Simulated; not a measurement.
# Changing one interface of Cd/AlN/Cd, part 5 of 6

Aim: how does a layer inserted at one face change the conductance of Cd/AlN/Cd? Both electrodes are Cd hcp(0001); the barrier is AlN zinc blende(111) (whole bilayers). In the first transport cell, after relaxation, the nearest pair of electrode and barrier is Cd–N at 2.76 Å, at a slant, at the lower face and Cd–Al at 3.12 Å, at a slant, at the upper one. Added layers are forced onto the same net, whatever their own spacing. All share a net of side 3.071 Å, which strains the lower electrode by +1.4 % and the barrier by -1.3 %, against typed lattice constants near PBE's. The first steps treat the bulk electrodes alone.

PBE DFT, plane waves, PAW files (the session's first sound run).

So far, transmission at the Fermi level (a spin, zone mean): step 4 (T(E) of the junction, inserted clean, atomic planes in the barrier 6) 0.00720; step 5 (conductance on a fine mesh, inserted clean, atomic planes in the barrier 6) 0.00753; step 7 (transmission over a wide range of energy, inserted 1 monolayer of Ta at the …) 0.00182. Also channels of the lower lead: step 4 0.660; step 5 0.706.

### 8. Conductance on a fine mesh, inserted 1 monolayer of Ta at the left face, gap between the electrodes 12.39 Å

Level of this step: PBE DFT, plane waves, PAW files; ballistic transmission by layer matching between semi-infinite leads.

The conductance of the changed junction, on the mesh and energies of the first conductance run.

The input, input.yaml:

```yaml
crystal:
  lattice:
    - [3.071, 0.0, 0.0]
    - [-1.5355, 2.659564015, 0.0]
    - [0.0, 0.0, 83.7723019882]
  atoms:
    - { symbol: Cd, position: [0.0, 0.0, 0.0835598382] }
    - { symbol: Cd, position: [0.33333333, 0.66666667, 0.1182017469] }
    - { symbol: Cd, position: [0.0, 0.0, 0.1528436556] }
    - { symbol: Cd, position: [0.33333333, 0.66666667, 0.1874855643] }
    - { symbol: Cd, position: [0.0, 0.0, 0.222127473] }
    - { symbol: Cd, position: [0.33333333, 0.66666667, 0.2567693817] }
    - { symbol: Cd, position: [0.0, 0.0, 0.2914112904] }
    - { symbol: Cd, position: [0.33333333, 0.66666667, 0.3260531991] }
    - { symbol: Cd, position: [0.0, 0.0, 0.3606951078] }
    - { symbol: Cd, position: [0.33333333, 0.66666667, 0.3953370165] }
    - { symbol: Cd, position: [0.0, 0.0, 0.4262260152] }
    - { symbol: Ta, position: [0.33333333, 0.66666667, 0.4554396633] }
    - { symbol: "N", position: [0.66666667, 0.33333333, 0.4745047331] }
    - { symbol: Al, position: [0.0, 0.0, 0.4834219686] }
    - { symbol: "N", position: [0.0, 0.0, 0.5055046577] }
    - { symbol: Al, position: [0.33333333, 0.66666667, 0.5139475328] }
    - { symbol: "N", position: [0.33333333, 0.66666667, 0.5361389254] }
    - { symbol: Al, position: [0.66666667, 0.33333333, 0.5448995586] }
    - { symbol: Cd, position: [0.0, 0.0, 0.5741117156] }
    - { symbol: Cd, position: [0.33333333, 0.66666667, 0.6046629835] }
    - { symbol: Cd, position: [0.0, 0.0, 0.6393048922] }
    - { symbol: Cd, position: [0.33333333, 0.66666667, 0.6739468009] }
    - { symbol: Cd, position: [0.0, 0.0, 0.7085887096] }
    - { symbol: Cd, position: [0.33333333, 0.66666667, 0.7432306183] }
    - { symbol: Cd, position: [0.0, 0.0, 0.777872527] }
    - { symbol: Cd, position: [0.33333333, 0.66666667, 0.8125144357] }
    - { symbol: Cd, position: [0.0, 0.0, 0.8471563444] }
    - { symbol: Cd, position: [0.33333333, 0.66666667, 0.8817982531] }
    - { symbol: Cd, position: [0.0, 0.0, 0.9164401618] }
kpoints:
  mp_grid: { grid: [12, 12, 1] }
scf:
  occupations: { method: fermi_dirac, width: 0.1 }
  max_iter: 150
hamiltonian:
  xc: pbe
output:
  transmission:
    kmesh: [30, 30]
    e_range: [-0.26, 0.27]
    de: 0.0375
    leads: [[4, 6], [23, 25]]
```

The run is started by

```sh
> dft run input.yaml --threads 4 --pin off --max-ram 10240MiB --backend cpu --events-out ev --progress --plain --runs-dir out
```

Numbers of over 12 decimals in the logs are rounded to 6 here.

The log of the run:

```text
[...]
Crystal: 29 atoms, lattice volume = 684.212 Å³
Basis set: ecut = 420 eV, 13311 PW (Γ)
Bands: 287, of which v1, the nominal top of the filled ones, is band 239 counted from 1 (238 counted from 0)
Symmetry: 6 space group operations
[...]
k-points: 19 of 144 (time reversal used)
[...]
SCF iter   1: F=—  HF=-194301.484421 eV  |F-HF|=—  |Δ(HF+E_count)|=         —  Δρ=6.71e-3  dr2=2.16e2  ethr=1.77e-3  ⟨swp⟩=5.8  Hψ=20541  notcnv=0  defer=227
[...]
SCF iter   9: F=-194300.651766 eV  HF=-194300.651766 eV  |F-HF|=5.25e-8  |Δ(HF+E_count)|=   8.46e-8  Δρ=1.22e-6  dr2=6.05e-8  ethr=2.10e-11  ⟨swp⟩=13.7  Hψ=24275  notcnv=0
SCF 1 converged in 9 iterations: F = -194300.651766 eV  dr2 = 6.05e-8
[...]
transmission: 628 of 6188 steps passed
transmission: 1240 of 6188 steps passed
[...]
transmission: 6188 of 6188 steps passed
SCF converged after 9 iterations
Free energy (F): -194300.651766 eV
[...]
Internal energy: -194300.398340 eV  (E = F + TS)
E sigma→0 (E₀):  -194300.525053 eV
Entropy (-TS):   -0.253426 eV (-8.739 meV/atom)
Fermi energy:    10.963963 eV
[...]
--- Band table (eV; the first three rows and the last of 19) ---
  k-point 0: bands = [... 235 lower, 8.2538, 8.2538, 8.4923, 8.8265, 9.2746, 9.3761, 10.2507, 10.2848, ... 44 higher]
  k-point 1: bands = [... 235 lower, 8.1885, 8.4236, 8.7142, 8.9816, 9.4596, 9.5499, 10.4241, 10.4552, ... 44 higher]
  k-point 2: bands = [... 235 lower, 8.0155, 8.7741, 9.3152, 9.4392, 9.9904, 10.0037, 10.5887, 10.9239, ... 44 higher]
  k-point 18: bands = [... 235 lower, 11.4331, 11.5426, 11.5442, 11.5718, 11.5946, 11.6796, 11.7320, 11.7496, ... 44 higher]
--- Transmission ---
  basis      : 73 plane waves across, 68 finite elements along
  points     : 91, standing for a mesh of 30 x 30
[...]
filled         : 65.4 meV over the level at which it is neutral
    channels       : 6.988889e-1 a spin
[...]
slowest decay  : 0.0194 /Å at (0.2667, 0.0667)
[...]
filled         : 55.7 meV over the level at which it is neutral
    channels       : 6.988889e-1 a spin
[...]
slowest decay  : 0.0179 /Å at (0.4000, 0.0333)
  junction   : crystal 0 to crystal 1, 20.06 to 60.81 Å
    transmission   : 2.852271e-3 a spin
[...]
resistance     : 3.3024e-1 Ω µm² beyond half of each lead's own
```

Run time: 7 min. Hardware: 4 threads of Intel Xeon at 2.50GHz (Skylake/Cascade Lake), shared host; peak memory 5.1 GiB; 26 min of CPU time.

Numbers from this step:

| Item | Value |
| --- | --- |
| transmission at the Fermi level (a spin, zone mean) | 0.002852 |
| channels of the lower lead | 0.6989 |
| channels of the upper lead | 0.6989 |
| ballistic conductance of the lower lead | 6.68e14 S/m² |
| junction conductance | 3.01e12 S/m² |
| error estimates by source, in the log's order | 0, 0.6, 36.8, 72.3, 1.9 % |
| resistance-area product beyond the leads | 0.3302 Ω um² |

One spin. The transmission, zone mean by energy, zero at the Fermi level:

```csv
energy (eV),"transmission, zone mean"
-0.260,0.00481
-0.223,0.00257
-0.185,0.00269
-0.147,0.00240
-0.110,0.00495
-0.072,0.00340
-0.035,0.00201
0.003,0.00285
0.040,0.00318
0.077,0.00444
0.115,0.00399
0.152,0.00507
0.190,0.0124
0.228,0.00683
0.265,0.00755
```

One spin. Open channels, zone mean against energy, zero at the Fermi level:

```csv
energy (eV),lower lead,upper lead
-0.260,0.641,0.641
-0.223,0.634,0.641
-0.185,0.654,0.668
-0.147,0.688,0.681
-0.110,0.652,0.639
-0.072,0.666,0.666
-0.035,0.712,0.726
0.003,0.699,0.699
0.040,0.712,0.699
0.077,0.726,0.726
0.115,0.706,0.706
0.152,0.772,0.746
0.190,0.786,0.786
0.228,0.799,0.799
0.265,0.799,0.799
```

Transmission over k1 and k2. At 0.0025 eV from the Fermi level.

Ten even steps from '_' (0.0000) to '@' (0.0589), each cell a mean:
```
____________________________________________......__________
____________________________________________........________
________________________________________________****..______
____________________________________________....++++%%__..__
______________________________________________....----__....
__________________________________________________..____..__
____________________________________________________________
____________________________________________________________
________________________@@____@@____________________________
____________________________________________________________
..______________________@@__......__@@______________________
______________________________....__________________________
______________________________##____##______________________
______________________________--____--______________________
____________________________________________________________
____..____..________________________________________________
__....__..::....____________________________________________
____..__%%**--....__________________________________________
________--##%%______________________________________________
__________......____________________________________________
__________........__________________________________________
..__________________________________________________________
```
Columns: k1 (b1) from -0.5 to 0.467; rows upwards: k2 (b2) from -0.5 to 0.467.

G = 3.0e12 S/m² (1/G = 0.332 Ω µm²), 0.45 times the clean junction. The largest error estimate is 72 %, from the leads' potential steps. In the worse lead the potential repeats within 34 meV, which the program flags as too much for a lead, so G carries that doubt.

### 9. Relaxation, 16 atoms, spin collinear, start atoms

This step: PBE DFT, plane waves, PAW files.

System of this step: Cd/2 monolayer of Ni/AlN/Cd. The cell holds 16 atoms: 8 Cd, 2 Ni, 3 N and 3 Al. Cell: a = 3.071 Å, b = 3.071 Å, c = 45.703 Å, α = 90.0°, β = 90.0°, γ = 120.0°. Vacuum lies along c.

The new interface needs a relaxation of its own, since bond lengths at the faces set the dipole and the overlap. A short slab in vacuum serves: only the barrier and the layers next to it are taken over, and later cells can add or drop layers in the barrier's middle. The dipole correction removes the field that unlike faces would set up across the vacuum.

The input, input.yaml:

```yaml
crystal:
  lattice:
    - [3.071, 0.0, 0.0]
    - [-1.5355, 2.659564015, 0.0]
    - [0.0, 0.0, 45.7033010385]
  atoms:
    - { symbol: Cd, position: [0.33333333, 0.66666667, 0.1750420608] }
    - { symbol: Cd, position: [0.0, 0.0, 0.2368101363] }
    - { symbol: Cd, position: [0.33333333, 0.66666667, 0.2985782119] }
    - { symbol: Cd, position: [0.0, 0.0, 0.3603462874] }
    - { symbol: Ni, position: [0.33333333, 0.66666667, 0.4057667703], spin: 0.7 }
    - { symbol: Ni, position: [0.0, 0.0, 0.4448361583], spin: 0.7 }
    - { symbol: "N", position: [0.33333333, 0.66666667, 0.4689044417] }
    - { symbol: Al, position: [0.66666667, 0.33333333, 0.4829261712] }
    - { symbol: "N", position: [0.66666667, 0.33333333, 0.52499136] }
    - { symbol: Al, position: [0.0, 0.0, 0.5390130896] }
    - { symbol: "N", position: [0.0, 0.0, 0.5810782784] }
    - { symbol: Al, position: [0.33333333, 0.66666667, 0.5951000079] }
    - { symbol: Cd, position: [0.66666667, 0.33333333, 0.6396537126] }
    - { symbol: Cd, position: [0.0, 0.0, 0.7014217881] }
    - { symbol: Cd, position: [0.66666667, 0.33333333, 0.7631898637] }
    - { symbol: Cd, position: [0.0, 0.0, 0.8249579392] }
magnetization:
  spin_polarized: true
kpoints:
  mp_grid: { grid: [8, 8, 1] }
scf:
  occupations: { method: fermi_dirac, width: 0.1 }
  max_iter: 150
hamiltonian:
  xc: pbe
efield:
  axis: 3
  dipole_correction: true
relax:
  f_tol: 0.04
  max_steps: 60
output:
  forces: true
```

The log of the run:

```text
[...]
Crystal: 16 atoms, lattice volume = 373.283 Å³
Basis set: ecut = 420 eV, 7257 PW (Γ), exchange–correlation on 48×48×640 points (8 copies of the dense FFT grid, shifted against one another)
Bands: 133, of which v1, the nominal top of the filled ones, is band 110 counted from 1 (109 counted from 0)
[...]
- { symbol: N, position: [-2.093634461019806e-17, -2.0672121430673416e-17, 0.580970] }
    - { symbol: Al, position: [0.333333, 0.666667, 0.595571] }
    - { symbol: Cd, position: [0.666667, 0.333333, 0.650795] }
[...]
- { symbol: Cd, position: [0.666667, 0.333333, 0.764917] }
[...]
[key lines of the parts left out:]
SCF converged after 12 iterations
Magnetization: 1.3625 μB (110.6812 up, 109.3188 down)
Free energy (F): -80484.192222 eV
Fermi energy:    8.136097 eV
Dipole field:    D = -0.002186 V/Å  (p = -0.004509 e·Å, saw-weighted, corrected)
Work function:   Φ+ = 3.9542 eV   Φ− = 3.8544 eV
```

It took 5.7 min on 4 threads; peak memory 1.7 GiB; 20 min of CPU time.

The steps of the relaxation:

```csv
step,energy less that of the first step (eV),largest force component (eV/Å)
1,0.0000,2.2446
2,-0.4783,1.6600
3,-0.8218,0.8174
4,-0.9057,0.5142
5,-0.9201,0.1022
6,-0.9206,0.0986
7,-0.9209,0.0069
```

The run keeps the 6 symmetry operations that it works with, so distortions that break them were not tested.

The atoms that moved most (Å):

```csv
atom,dx,dy,dz,length
Cd13,0.000,0.000,0.509,0.509
Ni6,0.000,0.000,-0.447,0.447
Ni5,0.000,0.000,-0.316,0.316
Cd4,0.000,0.000,-0.292,0.292
Cd14,0.000,0.000,0.277,0.277
Cd1,0.000,0.000,0.124,0.124
Cd3,0.000,0.000,-0.101,0.101
Cd2,0.000,0.000,0.099,0.099
```

Final coordinates:

```cif
data_structure
_symmetry_space_group_name_H-M 'P 1'
_symmetry_Int_Tables_number 1
_cell_length_a 3.0710
_cell_length_b 3.0710
_cell_length_c 45.7033
_cell_angle_alpha 90.000
_cell_angle_beta 90.000
_cell_angle_gamma 120.000
_cell_volume 373.28
loop_
_atom_site_label
_atom_site_type_symbol
_atom_site_fract_x
_atom_site_fract_y
_atom_site_fract_z
_atom_site_occupancy
Cd1 Cd 0.33333 0.66667 0.17775 1
Cd2 Cd 0.00000 0.00000 0.23897 1
Cd3 Cd 0.33333 0.66667 0.29636 1
Cd4 Cd 0.00000 0.00000 0.35396 1
Ni5 Ni 0.33333 0.66667 0.39885 1
Ni6 Ni 0.00000 0.00000 0.43506 1
N7 N 0.33333 0.66667 0.46936 1
Al8 Al 0.66667 0.33333 0.48320 1
N9 N 0.66667 0.33333 0.52511 1
Al10 Al 0.00000 0.00000 0.53906 1
N11 N 0.00000 0.00000 0.58097 1
Al12 Al 0.33333 0.66667 0.59557 1
Cd13 Cd 0.66667 0.33333 0.65080 1
Cd14 Cd 0.00000 0.00000 0.70747 1
Cd15 Cd 0.66667 0.33333 0.76492 1
Cd16 Cd 0.00000 0.00000 0.82522 1
```

The largest force component on a free atom ends at 0.0069 eV/Å. At one or more of this run's solves the program warned of density in the dipole ramp over its bound, where dipole, forces and levels can be off.

### 10. Transmission over a wide range of energy, inserted 2 monolayer of Ni at the left face, gap between the electrodes 13.57 Å

This step: PBE DFT, plane waves, PAW files; ballistic transmission by layer matching between semi-infinite leads.

System of this step: Cd/2 monolayer of Ni/AlN/Cd. The cell holds 30 atoms: 22 Cd, 2 Ni, 3 N and 3 Al. Its edges and angles: a = 3.071 Å, b = 3.071 Å, c = 85.026 Å, α = 90.0°, β = 90.0°, γ = 120.0°. Regions: left electrode, 11 atoms (11 Cd); barrier, 8 atoms (2 Ni, 3 N and 3 Al); right electrode, 11 atoms (11 Cd). Vacuum lies along c.

A wide window again for the changed junction, to set beside the clean one.

The input, input.yaml:

```yaml
crystal:
  lattice:
    - [3.071, 0.0, 0.0]
    - [-1.5355, 2.659564015, 0.0]
    - [0.0, 0.0, 85.0256247073]
  atoms:
    - { symbol: Cd, position: [0.0, 0.0, 0.082328122] }
    - { symbol: Cd, position: [0.33333333, 0.66666667, 0.1164593906] }
    - { symbol: Cd, position: [0.0, 0.0, 0.1505906592] }
    - { symbol: Cd, position: [0.33333333, 0.66666667, 0.1847219278] }
    - { symbol: Cd, position: [0.0, 0.0, 0.2188531965] }
    - { symbol: Cd, position: [0.33333333, 0.66666667, 0.2529844651] }
    - { symbol: Cd, position: [0.0, 0.0, 0.2871157337] }
    - { symbol: Cd, position: [0.33333333, 0.66666667, 0.3212470024] }
    - { symbol: Cd, position: [0.0, 0.0, 0.355378271] }
    - { symbol: Cd, position: [0.33333333, 0.66666667, 0.3895095396] }
    - { symbol: Cd, position: [0.0, 0.0, 0.4204685038] }
    - { symbol: Ni, position: [0.33333333, 0.66666667, 0.444595623], spin: 0.7 }
    - { symbol: Ni, position: [0.0, 0.0, 0.464058939], spin: 0.7 }
    - { symbol: "N", position: [0.33333333, 0.66666667, 0.482496461] }
    - { symbol: Al, position: [0.66666667, 0.33333333, 0.4899366719] }
    - { symbol: "N", position: [0.66666667, 0.33333333, 0.5124638149] }
    - { symbol: Al, position: [0.0, 0.0, 0.5199667714] }
    - { symbol: "N", position: [0.0, 0.0, 0.5424915322] }
    - { symbol: Al, position: [0.33333333, 0.66666667, 0.5503401734] }
    - { symbol: Cd, position: [0.66666667, 0.33333333, 0.5800245466] }
    - { symbol: Cd, position: [0.0, 0.0, 0.6104904604] }
    - { symbol: Cd, position: [0.66666667, 0.33333333, 0.644621729] }
    - { symbol: Cd, position: [0.0, 0.0, 0.6787529976] }
    - { symbol: Cd, position: [0.66666667, 0.33333333, 0.7128842663] }
    - { symbol: Cd, position: [0.0, 0.0, 0.7470155349] }
    - { symbol: Cd, position: [0.66666667, 0.33333333, 0.7811468035] }
    - { symbol: Cd, position: [0.0, 0.0, 0.8152780722] }
    - { symbol: Cd, position: [0.66666667, 0.33333333, 0.8494093408] }
    - { symbol: Cd, position: [0.0, 0.0, 0.8835406094] }
    - { symbol: Cd, position: [0.66666667, 0.33333333, 0.917671878] }
magnetization:
  spin_polarized: true
kpoints:
  mp_grid: { grid: [12, 12, 1] }
scf:
  occupations: { method: fermi_dirac, width: 0.1 }
  max_iter: 150
hamiltonian:
  xc: pbe
output:
  transmission:
    kmesh: [12, 12]
    e_range: [-2.5, 2.5]
    de: 0.1
    leads: [[4, 6], [24, 26]]
  dos: { projected: true, e_range: [-6, 5], de: 0.05 }
  write_potential: true
  write_density: true
  volumetric_format: npy
```

The log of the run:

```text
[...]
Crystal: 30 atoms, lattice volume = 694.449 Å³
Basis set: ecut = 420 eV, 13509 PW (Γ)
Bands: 301, of which v1, the nominal top of the filled ones, is band 250 counted from 1 (249 counted from 0)
Symmetry: 6 space group operations
[...]
k-points: 19 of 144 (time reversal used)
[...]
Starting moments: Σ|m| = 1.4 μB on 2 of 30 sites
[...]
points     : 19, standing for a mesh of 12 x 12
[...]
channels       : 6.597222e-1 up, 6.597222e-1 down
[...]
slowest decay  : 0.0418 /Å at (0.4167, 0.0833)
[...]
channels       : 6.597222e-1 up, 6.597222e-1 down
[...]
slowest decay  : 0.0375 /Å at (0.4167, 0.0000)
  junction   : crystal 0 to crystal 1, 20.06 to 62.06 Å
    transmission   : 4.838665e-3 up, 8.630463e-3 down
[...]
[key lines of the parts left out:]
SCF converged after 18 iterations
Magnetization: 1.4428 μB (250.7214 up, 249.2786 down)
Free energy (F): -196046.611734 eV
Fermi energy:    10.730298 eV
```

Wall time 20 min (4 threads); peak memory 7.2 GiB.

At the Fermi level the transmission is 0.0048 (up) and 0.0086 (down), as a zone mean for one spin on this coarse mesh. In the worse lead the potential repeats within 33 meV, which the program flags as too much for a lead, so G carries that doubt.

(Part 5 of 6 ends here.)

[Logs are printed without paths, hosts, clocks, repeated set-up lines and the standing remarks that a program may print on its own settings, such as how far it seeks lower states.]

[Hosts, paths, dates, database ids (printed as entryN), source tags and the programs' standing remarks are cut or masked in the printed files.]
